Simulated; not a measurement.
# Pt(111) + 3 layers Ru(0001) / 4.0 Å vacuum / Pt(111): current against voltage

Aim: the current through Pt(111) + 3 layers Ru(0001) / 4.0 Å vacuum / Pt(111) against voltage, with the density solved under bias.

Calculated with an electronic-structure code; plane-wave DFT, PBE, PAW files; density and current solved under bias between two reservoirs (Landauer), atoms on ideal sites.

## Step 1: Starting point

The cell holds 25 atoms: 22 Pt and 3 Ru. Cell: a = 2.773 Å, b = 2.773 Å, c = 69.513 Å, α = 90.0°, β = 90.0°, γ = 120.0°. It derives from Pt and Ru. Regions: left lead, 14 atoms (11 Pt and 3 Ru); right lead, 11 atoms (11 Pt). Vacuum lies along c.

## Step 2: Under bias

The density is solved on a 8×8 mesh with one point along the slab's normal, since vacuum closes the cell; the transmission takes a finer 18×18 mesh, because tunnelling weighs small parts of the zone. The current is taken at 300 K, and the energy step of 0.036 eV resolves that Fermi function; the density is filled with the wider smearing of 0.1 eV, which the coarser mesh needs. The outer part of each lead acts as a reservoir. Both signs of the bias are run because the two electrodes differ.

File input.yaml:

```yaml
crystal:
  lattice:
    - [2.7731313745, 0.0, 0.0]
    - [-1.3865656872, 2.4016022183, 0.0]
    - [0.0, 0.0, 69.5127918122]
  atoms:
    - { symbol: Pt, position: [0.0, 0.0, 0.10070089] }
    - { symbol: Pt, position: [0.3333333333, 0.6666666667, 0.1332740643] }
    - { symbol: Pt, position: [0.6666666667, 0.3333333333, 0.1658472386] }
    - { symbol: Pt, position: [0.0, 0.0, 0.198420413] }
    - { symbol: Pt, position: [0.3333333333, 0.6666666667, 0.2309935873] }
    - { symbol: Pt, position: [0.6666666667, 0.3333333333, 0.2635667616] }
    - { symbol: Pt, position: [0.0, 0.0, 0.2961399359] }
    - { symbol: Pt, position: [0.3333333333, 0.6666666667, 0.3287131103] }
    - { symbol: Pt, position: [0.6666666667, 0.3333333333, 0.3612862846] }
    - { symbol: Pt, position: [0.0, 0.0, 0.3938594589] }
    - { symbol: Pt, position: [0.3333333333, 0.6666666667, 0.4264326333] }
    - { symbol: Ru, position: [0.6666666667, 0.3333333333, 0.4573801765] }
    - { symbol: Ru, position: [0.3333333333, 0.6666666667, 0.4867020888] }
    - { symbol: Ru, position: [0.6666666667, 0.3333333333, 0.5160240011] }
    - { symbol: Pt, position: [0.0, 0.0, 0.5735673667] }
    - { symbol: Pt, position: [0.3333333333, 0.6666666667, 0.6061405411] }
    - { symbol: Pt, position: [0.6666666667, 0.3333333333, 0.6387137154] }
    - { symbol: Pt, position: [0.0, 0.0, 0.6712868897] }
    - { symbol: Pt, position: [0.3333333333, 0.6666666667, 0.7038600641] }
    - { symbol: Pt, position: [0.6666666667, 0.3333333333, 0.7364332384] }
    - { symbol: Pt, position: [0.0, 0.0, 0.7690064127] }
    - { symbol: Pt, position: [0.3333333333, 0.6666666667, 0.801579587] }
    - { symbol: Pt, position: [0.6666666667, 0.3333333333, 0.8341527614] }
    - { symbol: Pt, position: [0.0, 0.0, 0.8667259357] }
    - { symbol: Pt, position: [0.3333333333, 0.6666666667, 0.89929911] }
kpoints:
  mp_grid: { grid: [8, 8, 1] }
hamiltonian:
  xc: pbe
scf:
  occupations: { method: fermi_dirac, width: 0.1 }
  max_iter: 80
output:
  current_voltage:
    leads: [[4, 5], [18, 19]]
    bias: [0.5, -0.5, 1.0, -1.0]
    kmesh: [18, 18]
    de: 0.036
    electrode_ends: [13, 14]
  write_potential: true
  write_density: true
  volumetric_format: npy
  elf: true
```

Run with:

```
$ dft run input.yaml --threads 4 --pin off --max-ram 15360MiB --backend cpu --events-out ev --progress --plain --runs-dir out
```

Numbers of over 12 decimals in the logs are rounded to 6 here.

What it wrote:

```text
Engine: dft, aarch64-unknown-linux-gnu
Pseudopotentials: kind: paw
Pseudopotential: Pt, paw, valence charge 18, recommended cutoff 420 eV (normal), Pt.paw
Pseudopotential: Ru, paw, valence charge 16, recommended cutoff 420 eV (normal), Ru.paw
Functional definition: PBE
  parameter kappa = 0.804
  parameter beta = 0.066725
  exchange = pbe_x(kappa = kappa, mu = beta*pi^2/3)
  correlation = pbe_c(beta = beta)
Crystal: 25 atoms, lattice volume = 462.952 Å³
Basis set: ecut = 420 eV, 9125 PW (Γ)
Bands: 267, of which v1, the nominal top of the filled ones, is band 222 counted from 1 (221 counted from 0)
Symmetry: 6 space group operations
Space group: P3m1 (ITA 156), of the structure as read, at distance tolerance 7.7e-5 Å
k-points: 10 of 64 (time reversal used)
Non-local potential: Pt, projectors of the file, l = 0: 3, l = 1: 2, l = 2: 2, l = 3: 1
Non-local potential: Ru, projectors of the file, l = 0: 3, l = 1: 2, l = 2: 2, l = 3: 1
PAW form: soft (Blöchl's): semilocal exchange-correlation on the pseudo side does not see the compensation charge
PAW one-centre angular grid: Pt, 590 points (default); XC on 64 Gauss nodes
PAW one-centre angular grid: Ru, 590 points (default); XC on 64 Gauss nodes
Initial density: superposition of atomic densities (neutral atoms: chi_scale 0, normalization atom), corrected by the library's trained network
Initial wavefunctions: pseudopotential atomic-orbital guess
Functional: x = pbe(κ = 0.804, μ = 0.219515), c = pbe(β = 0.066725)
SCF iter   1: F=—  HF=-293140.076734 eV  |F-HF|=—  |Δ(HF+E_count)|=         —  Δρ=1.96e-2  dr2=2.13e2  ethr=1.77e-3  ⟨swp⟩=6.2  Hψ=9674  notcnv=0  defer=109
preconditioner: auto → LDOS  [metal: Δε(μ)=0.023 eV  Ē_g=7.856 eV  σ=0.100 eV  W_gap=0.06  n_scr=148 (ndim 8)  ℏωp=27.0 eV  f_vac=0.172  D(μ)=40.50/eV (n_scr^D=490)  β→1.0]
SCF iter   2: F=—  HF=-293139.861743 eV  |F-HF|=—  |Δ(HF+E_count)|=   2.15e-1  Δρ=4.56e-3  dr2=1.54e0  ethr=1.77e-3  ⟨swp⟩=1.7  Hψ=3113  notcnv=0  defer=149
SCF iter   3: F=—  HF=-293139.860549 eV  |F-HF|=—  |Δ(HF+E_count)|=   1.19e-3  Δρ=1.80e-3  dr2=5.84e-2  ethr=3.47e-4  ⟨swp⟩=1.6  Hψ=2648  notcnv=0  defer=161
SCF iter   4: F=—  HF=-293139.859960 eV  |F-HF|=—  |Δ(HF+E_count)|=   5.88e-4  Δρ=4.48e-4  dr2=6.40e-3  ethr=1.31e-5  ⟨swp⟩=1.6  Hψ=2733  notcnv=0  defer=161
SCF iter   5: F=—  HF=-293139.860208 eV  |F-HF|=—  |Δ(HF+E_count)|=   2.48e-4  Δρ=1.43e-4  dr2=5.73e-4  ethr=1.44e-6  ⟨swp⟩=2.3  Hψ=3525  notcnv=0  defer=161
SCF iter   6: F=—  HF=-293139.860221 eV  |F-HF|=—  |Δ(HF+E_count)|=   1.22e-5  Δρ=7.02e-5  dr2=1.02e-4  ethr=1.29e-7  ⟨swp⟩=2.1  Hψ=3594  notcnv=0  defer=161
SCF iter   7: F=—  HF=-293139.860242 eV  |F-HF|=—  |Δ(HF+E_count)|=   2.10e-5  Δρ=3.14e-5  dr2=2.03e-5  ethr=2.30e-8  ⟨swp⟩=2.0  Hψ=3207  notcnv=0  defer=161
SCF iter   8: F=—  HF=-293139.860915 eV  |F-HF|=—  |Δ(HF+E_count)|=   6.73e-4  Δρ=1.80e-5  dr2=5.43e-6  ethr=4.58e-9  ⟨swp⟩=1.9  Hψ=3352  notcnv=0  defer=161
SCF iter   9: F=—  HF=-293139.860915 eV  |F-HF|=—  |Δ(HF+E_count)|=   1.34e-7  Δρ=7.11e-6  dr2=1.13e-6  ethr=1.22e-9  ⟨swp⟩=1.6  Hψ=2777  notcnv=0  defer=161
SCF iter  10: F=-293139.860915 eV  HF=-293139.860915 eV  |F-HF|=7.79e-8  |Δ(HF+E_count)|=   1.66e-8  Δρ=1.81e-6  dr2=8.40e-8  ethr=2.25e-11  ⟨swp⟩=11.5  Hψ=11917  notcnv=0
SCF 1 converged in 10 iterations: F = -293139.860915 eV  dr2 = 8.40e-8
  greatest PAW one-centre occupation: 1.000 electrons in one spin orbital (limit 2), on the Pt atom at site 10 (counted from 0), in its partial waves of l = 0
bias +0 V, iteration  1: dr2 1.46e-1 eV, mean Fermi level 17.7309 eV
bias +0 V, iteration  2: dr2 9.21e-3 eV, mean Fermi level 17.7290 eV
bias +0 V, iteration  3: dr2 2.64e-3 eV, mean Fermi level 17.7313 eV
bias +0 V, iteration  4: dr2 3.98e-4 eV, mean Fermi level 17.7320 eV
bias +0 V, iteration  5: dr2 1.09e-4 eV, mean Fermi level 17.7325 eV
bias +0 V, iteration  6: dr2 1.99e-5 eV, mean Fermi level 17.7324 eV
bias +0 V, iteration  7: dr2 1.06e-5 eV, mean Fermi level 17.7324 eV
bias +0 V, iteration  8: dr2 4.95e-7 eV, mean Fermi level 17.7323 eV
bias +0 V, iteration  9: dr2 1.79e-7 eV, mean Fermi level 17.7323 eV
bias +0 V, iteration 10: dr2 2.08e-8 eV, mean Fermi level 17.7323 eV
bias +0.5 V, iteration  1: dr2 2.25e3 eV, mean Fermi level 17.7553 eV
bias +0.5 V, iteration  2: dr2 2.30e2 eV, mean Fermi level 17.7308 eV
bias +0.5 V, iteration  3: dr2 6.70e-1 eV, mean Fermi level 17.7239 eV
bias +0.5 V, iteration  4: dr2 2.52e-1 eV, mean Fermi level 17.7258 eV
bias +0.5 V, iteration  5: dr2 4.43e-3 eV, mean Fermi level 17.7258 eV
bias +0.5 V, iteration  6: dr2 5.10e-4 eV, mean Fermi level 17.7257 eV
bias +0.5 V, iteration  7: dr2 3.49e-4 eV, mean Fermi level 17.7253 eV
bias +0.5 V, iteration  8: dr2 4.45e-5 eV, mean Fermi level 17.7253 eV
bias +0.5 V, iteration  9: dr2 3.31e-6 eV, mean Fermi level 17.7253 eV
bias +0.5 V, iteration 10: dr2 9.24e-7 eV, mean Fermi level 17.7253 eV
bias +0.5 V, iteration 11: dr2 1.02e-7 eV, mean Fermi level 17.7254 eV
bias +0.5 V, iteration 12: dr2 1.84e-8 eV, mean Fermi level 17.7254 eV
bias -0.5 V, iteration  1: dr2 4.38e-1 eV, mean Fermi level 17.7340 eV
bias -0.5 V, iteration  2: dr2 5.28e-1 eV, mean Fermi level 17.7482 eV
[...]
bias -1 V, iteration  6: dr2 5.14e-2 eV, mean Fermi level 17.7561 eV
bias -1 V, iteration  7: dr2 1.05e-3 eV, mean Fermi level 17.7564 eV
bias -1 V, iteration  8: dr2 2.38e-3 eV, mean Fermi level 17.7576 eV
bias -1 V, iteration  9: dr2 2.25e-4 eV, mean Fermi level 17.7572 eV
bias -1 V, iteration 10: dr2 9.61e-6 eV, mean Fermi level 17.7570 eV
bias -1 V, iteration 11: dr2 8.95e-7 eV, mean Fermi level 17.7570 eV
bias -1 V, iteration 12: dr2 6.03e-7 eV, mean Fermi level 17.7570 eV
bias -1 V, iteration 13: dr2 7.77e-8 eV, mean Fermi level 17.7570 eV
transmission: 182 of 1813 steps passed
transmission: 363 of 1813 steps passed
[...]
transmission: 1813 of 1813 steps passed
WARN: The output density's exchange-correlation potential varies sharply where the density is thin. Do not read a vacuum level from v_tot or v_xc, or from such a field of the output density. On a cell that repeats whose density bears no net charge and no dipole along the vacuum's axis use v_es (v_loc + v_h of the components); under efield.dipole_correction with no amplitude use v_es + v_field, which holds any externa [...]
SCF converged after 10 iterations
Free energy (F): -293139.860915 eV
Harris-Foulkes:  -293139.860915 eV  (|F-HF|=7.79e-8)
Internal energy: -293138.497485 eV  (E = F + TS)
E sigma→0 (E₀):  -293139.179200 eV
Entropy (-TS):   -1.363429 eV (-54.537 meV/atom)
Fermi energy:    17.727531 eV
--- Per-component energies (eV) ---
  E_band       = -5468.211669
  E_kinetic    = 15575.791546
  E_local      = -808804.893908  (includes V_loc(G=0)·N_el)
  E_nonlocal   = 5426.070437
  E_hartree    = 398364.788330
  E_xc         = -6332.485889
  E_vxc        = -7382.340726  (∫ρ·V_xc dr)
  E_paw        = -218370.670327  (= ΣΔE_a)
  E_vpaw       = -7012.448102  (= ΣTr[D̂ρ^β])
  E_aug_tail   = 0.003935  (compensation charges beyond the density's cutoff)
  E_ewald      = 321002.898390
  E_smearing   = -1.363429  (= −TS)
  E_closure    = 0.000000  (closes the sum)
  Σ components = -293139.860915   (vs F -293139.860915, Δ=0.00e0)
--- Band table (eV; the first three rows and the last of 10) ---
  k-point 0: bands = [... 218 lower, 16.5022, 16.5022, 16.5945, 16.5945, 16.7024, 16.8132, 16.8132, 16.8982, ... 41 higher]
  k-point 1: bands = [... 218 lower, 16.3810, 16.4596, 16.5226, 16.5667, 16.6573, 16.6606, 16.7772, 16.8491, ... 41 higher]
  k-point 2: bands = [... 218 lower, 16.7477, 16.7737, 16.8329, 16.8455, 16.9360, 17.0481, 17.2181, 17.2261, ... 41 higher]
  k-point 9: bands = [... 218 lower, 17.7631, 17.7797, 17.7849, 18.3349, 18.5117, 18.6349, 18.9744, 21.6415, ... 41 higher]
--- Current–voltage curve ---
  leads      : [4, 5] from 7.00 to 29.64 and [18, 19] from 39.87 to 62.51 Å, reservoirs outside 21.41 and 48.10
  electrodes : end at 35.87 and 39.87 Å
  density    : 282 bands, filled at a thermal energy of 1.000e-1 eV; current at 300 K
  bias (V)   current (A)   every other point   every other energy   edges, levels   drop (V)   electrons moved   misfit (meV)   iterations
        +0      0.0000e0            0.0000e0             0.0000e0        0.0000e0     +0.000            0.00e0           34.1   10
      +0.5     1.1296e-5           1.0388e-5            1.1312e-5       2.6616e-8     +0.459           3.92e-3           32.6   12
      -0.5    -1.2713e-5          -1.1823e-5           -1.2715e-5       3.0375e-8     -0.452          -3.72e-3           34.9   12
        +1     2.0145e-5           1.8681e-5            2.0132e-5       8.4382e-8     +0.929           1.01e-2           33.3   14
        -1    -2.3264e-5          -2.3864e-5           -2.3250e-5       2.2882e-8     -0.912          -9.76e-3           34.9   13
  At 0 V the conductance is 2.4264e-5 S, 3.6433e14 S/m².
```

Run time: 19 min. Hardware: 4 threads of Arm Neoverse V1, shared host; peak memory 3.6 GiB; 64 min of CPU time.

Numbers from this step:

| Property | Result |
| --- | --- |
| free energy | -293139.8609 eV |
| energy at zero smearing | -293139.1792 eV |
| Fermi energy | 17.73 eV |
| conductance at 0 V | 3.64e14 S/m² |
| conductance at 0 V per cell | 0.3132 G₀ |
| current at 0.5 V | 1.13e-5 A |
| voltage drop at 0.5 V | 0.4585 V |
| current at -0.5 V | -1.27e-5 A |
| voltage drop at -0.5 V | -0.4521 V |
| current at 1 V | 2.01e-5 A |
| voltage drop at 1 V | 0.9286 V |
| current at -1 V | -2.33e-5 A |
| voltage drop at -1 V | -0.9118 V |
| cell area | 6.660 Å² |
| I/V at the lowest positive bias, per cell | 0.2916 G₀ |

Cell area 6.660 Å². Current through one cell, I against bias:

```csv
bias (V),"current through one cell, I (μA)"
-1.000,-23.3
-0.500,-12.7
0.000,0
0.500,11.3
1.000,20.1
```

Curves for up to five of the biases; the window between the two Fermi levels is ±V/2. Transmission per spin, zone mean against energy, zero at the mean Fermi level; read off at these points:

```csv
energy (eV),0 V,0.5 V,-0.5 V,1 V,-1 V
-0.792,-,-,-,0.155,0.182
-0.720,-,-,-,0.196,0.204
-0.648,-,-,-,0.188,0.232
-0.612,-,-,-,0.171,0.230
-0.540,-,0.228,0.226,0.178,0.290
-0.468,-,0.257,0.233,0.180,0.279
-0.396,-,0.239,0.289,0.201,0.271
-0.360,-,0.242,0.285,0.217,0.237
-0.288,0.281,0.241,0.275,0.230,0.223
-0.216,0.309,0.253,0.305,0.217,0.289
-0.144,0.337,0.299,0.295,0.216,0.357
-0.108,0.337,0.311,0.285,0.216,0.385
-0.036,0.319,0.295,0.320,0.242,0.389
0.000,0.316,0.314,0.360,0.264,0.392
0.036,0.302,0.311,0.387,0.279,0.394
0.108,0.334,0.285,0.371,0.299,0.302
0.144,0.341,0.299,0.352,0.309,0.283
0.180,0.356,0.327,0.344,0.317,0.280
0.216,0.328,0.297,0.333,0.327,0.282
0.288,0.322,0.295,0.268,0.310,0.292
0.360,-,0.294,0.249,0.311,0.298
0.396,-,0.291,0.217,0.312,0.285
0.468,-,0.263,0.270,0.300,0.246
0.540,-,0.245,0.238,0.317,0.246
0.612,-,-,-,0.271,0.207
0.648,-,-,-,0.277,0.211
0.720,-,-,-,0.251,0.183
0.792,-,-,-,0.203,0.202
```

The open channels of the leads at 0 V, zone mean by energy, zero at the Fermi level:

```csv
energy (eV),channels left,channels right
-0.288,1.84,1.84
-0.252,1.97,1.97
-0.216,2.06,2.06
-0.180,2.08,2.08
-0.144,2.15,2.08
-0.108,1.91,1.93
-0.072,1.93,1.90
-0.036,1.99,1.95
0.000,1.88,1.84
0.036,1.79,1.79
0.072,1.76,1.72
0.108,1.64,1.60
0.144,1.47,1.44
0.180,1.29,1.29
0.216,1.19,1.19
0.252,1.18,1.21
0.288,1.05,1.05
```

Hartree potential energy less that at 0 V, planar mean against z:

```csv
z (Å),0.5 V (eV),-0.5 V (eV),1 V (eV),-1 V (eV)
2.5,0.106,-0.109,0.206,-0.208
5.0,0.216,-0.219,0.427,-0.426
7.5,0.242,-0.239,0.480,-0.475
10.0,0.241,-0.238,0.478,-0.471
12.5,0.236,-0.232,0.469,-0.460
15.0,0.228,-0.223,0.455,-0.446
17.5,0.222,-0.219,0.442,-0.438
20.0,0.219,-0.219,0.438,-0.440
22.5,0.223,-0.226,0.446,-0.454
25.0,0.228,-0.236,0.453,-0.470
27.5,0.223,-0.228,0.448,-0.458
30.0,0.186,-0.189,0.393,-0.392
32.5,0.133,-0.109,0.305,-0.229
35.0,0.0946,-0.0882,0.250,-0.220
37.5,-0.0533,0.0507,-0.0868,0.0435
40.0,-0.240,0.246,-0.503,0.486
42.5,-0.242,0.236,-0.495,0.482
45.0,-0.235,0.225,-0.485,0.462
47.5,-0.232,0.225,-0.476,0.454
50.0,-0.231,0.226,-0.475,0.460
52.5,-0.235,0.235,-0.481,0.476
55.0,-0.245,0.246,-0.498,0.500
57.5,-0.253,0.255,-0.512,0.518
60.0,-0.257,0.259,-0.518,0.524
62.5,-0.257,0.259,-0.519,0.524
65.0,-0.215,0.213,-0.432,0.431
67.5,-0.102,0.0995,-0.208,0.205
```

ELF in the ca plane at fractional y = 0.667, with atoms of Pt and Ru within 0.2 Å of it. It is the smooth field of the valence electrons, not physical close to the nuclei.

Ten even steps from '0' (0.06) to '9' (0.68), each cell a mean:
```
33322455433346532233332246423333333355310001
33322455433346532233332246523333333355311001
55433344432344433345543234333345333344321000
88743333322233333479864322333589733323332000
99842332211123333599974333333886953334442000
99842332211123333599974333333875953434442000
99743333221233333479864332333689843333332000
55433344322344433345543223333355433333321000
```
Columns run along c (16.0 Å, from fractional 0.33 to 0.56 of the cell), rows up along a (2.8 Å). Atoms in or near the plane, at fractional coordinates: Pt at (0.33, 0.33), Pt at (0.43, 0.33), Ru at (0.49, 0.33).

Valence density in the ca plane at fractional y = 0.667, with atoms of Pt and Ru within 0.2 Å of it. It is the smooth field of the valence electrons, not physical close to the nuclei.

Values in units of 1e0 e/Å³, 5 rows by 16 columns, each cell a mean:
```
0.4 0.3 1.6 0.6 1.3 1.0 0.3 0.4 0.5 1.4 0.4 0.4 0.5 1.4 0.2 0.0
1.4 0.4 1.0 0.5 0.8 0.6 0.7 1.2 0.4 0.9 0.5 1.2 0.5 0.9 0.2 0.0
7.1 0.8 0.4 0.2 0.3 0.3 3.2 6.0 0.5 0.4 1.7 6.4 0.7 0.3 0.1 0.0
8.7 0.9 0.3 0.2 0.3 0.3 4.0 7.4 0.5 0.3 2.1 7.8 0.8 0.3 0.1 0.0
2.6 0.5 0.7 0.3 0.6 0.5 1.2 2.3 0.4 0.6 0.7 2.3 0.5 0.6 0.1 0.0
```
Columns run along c (16.0 Å, from fractional 0.33 to 0.56 of the cell), rows up along a (2.8 Å). Atoms in or near the plane, at fractional coordinates: Pt at (0.33, 0.33), Pt at (0.43, 0.33), Ru at (0.49, 0.33).

Electrostatic potential energy in the ca plane at fractional y = 0.667, with atoms of Pt and Ru within 0.2 Å of it. With pseudopotentials it is smooth inside the atoms' cores, unlike the true potential.

Values in eV, 5 rows by 16 columns, each cell a mean:
```
 16  17  -8  11  -2   4  17  16  12  -5  16  15  13  -6  17  22
 -1  16   2  14   7  10   9   1  14   4  12  -1  14   4  19  23
-49   8  17  19  18  17 -19 -42  14  16  -6 -54   9  17  21  23
-57   6  18  20  19  18 -25 -50  14  18 -11 -61   7  18  21  23
-17  14   9  17  11  13   2 -12  15  10   8 -18  13  10  19  23
```
Columns run along c (16.0 Å, from fractional 0.33 to 0.56 of the cell; values clipped at the 3rd and 97th percentile), rows up along a (2.8 Å). Atoms in or near the plane, at fractional coordinates: Pt at (0.33, 0.33), Pt at (0.43, 0.33), Ru at (0.49, 0.33).

The biased cycles converged, and the potential of a lead differs from one period to the next by at most 35 meV, within some hundredths of an eV as wanted.

By hand: at 1 V the transmission averages 0.261 per spin between −V/2 and V/2, so I ≈ G0 T V = 7.748×10⁻⁵ S × 0.261 × 1 V = 2.0e-5 A, against 2.0e-5 A from the program's sum.

## Step 3: Differences of the sweep

This step: plane-wave DFT, PBE, PAW files; density and current solved under bias between two reservoirs (Landauer), differences of the sweep.

Table of dI/dV by differences by bias:

```csv
bias (V),dI/dV by differences (G0 a cell)
-0.750,0.272
-0.250,0.328
0.250,0.292
0.750,0.228
```

Rectification, by row:

```csv
|V| (V),I(+V) / |I(-V)|
0.5,0.8885
1,0.8659
```

## Step 4: What came out

- conductance at 0 V: 3.6e14 S/m²
- current density at -1 V: -3.49e14 A/m²
- current density at -0.5 V: -1.91e14 A/m²
- current density at 0.5 V: 1.70e14 A/m²
- current density at 1 V: 3.02e14 A/m²
- voltage drop at 1 V: 0.929 V

In words: The junction passes 3.0e14 A/m² at 1 V and has a conductance of 3.6e14 S/m² at 0 V. With 0.31 G0 per surface cell the junction lies between tunnelling and contact. 92.9 % of the bias falls between the cuts in the two leads at 1 V, the rest at the reservoirs. From 0.5 to 1 V in size, I/V changes by a factor of 0.89 on the positive branch (near linear) and 0.91 on the negative one (near linear). At ±1 V the current is 1.2 times larger when the upper lead has the higher Fermi level, and the half mesh gives the same sense (1.3). On every other k-point the current differs by up to 8.0 % (at 0.5 V), a sign, though no proof, that the mesh serves. Spin-orbit coupling is left out, which matters for Pt. Ru(0001) is stretched by 2.5 % in plane to fit Pt(111), at its own atomic volume.

[Logs are printed without paths, hosts, clocks, repeated set-up lines and the standing remarks that a program may print on its own settings, such as how far it seeks lower states.]

[Hosts, paths, dates, database ids (printed as entryN), source tags and the programs' standing remarks are cut or masked in the printed files.]
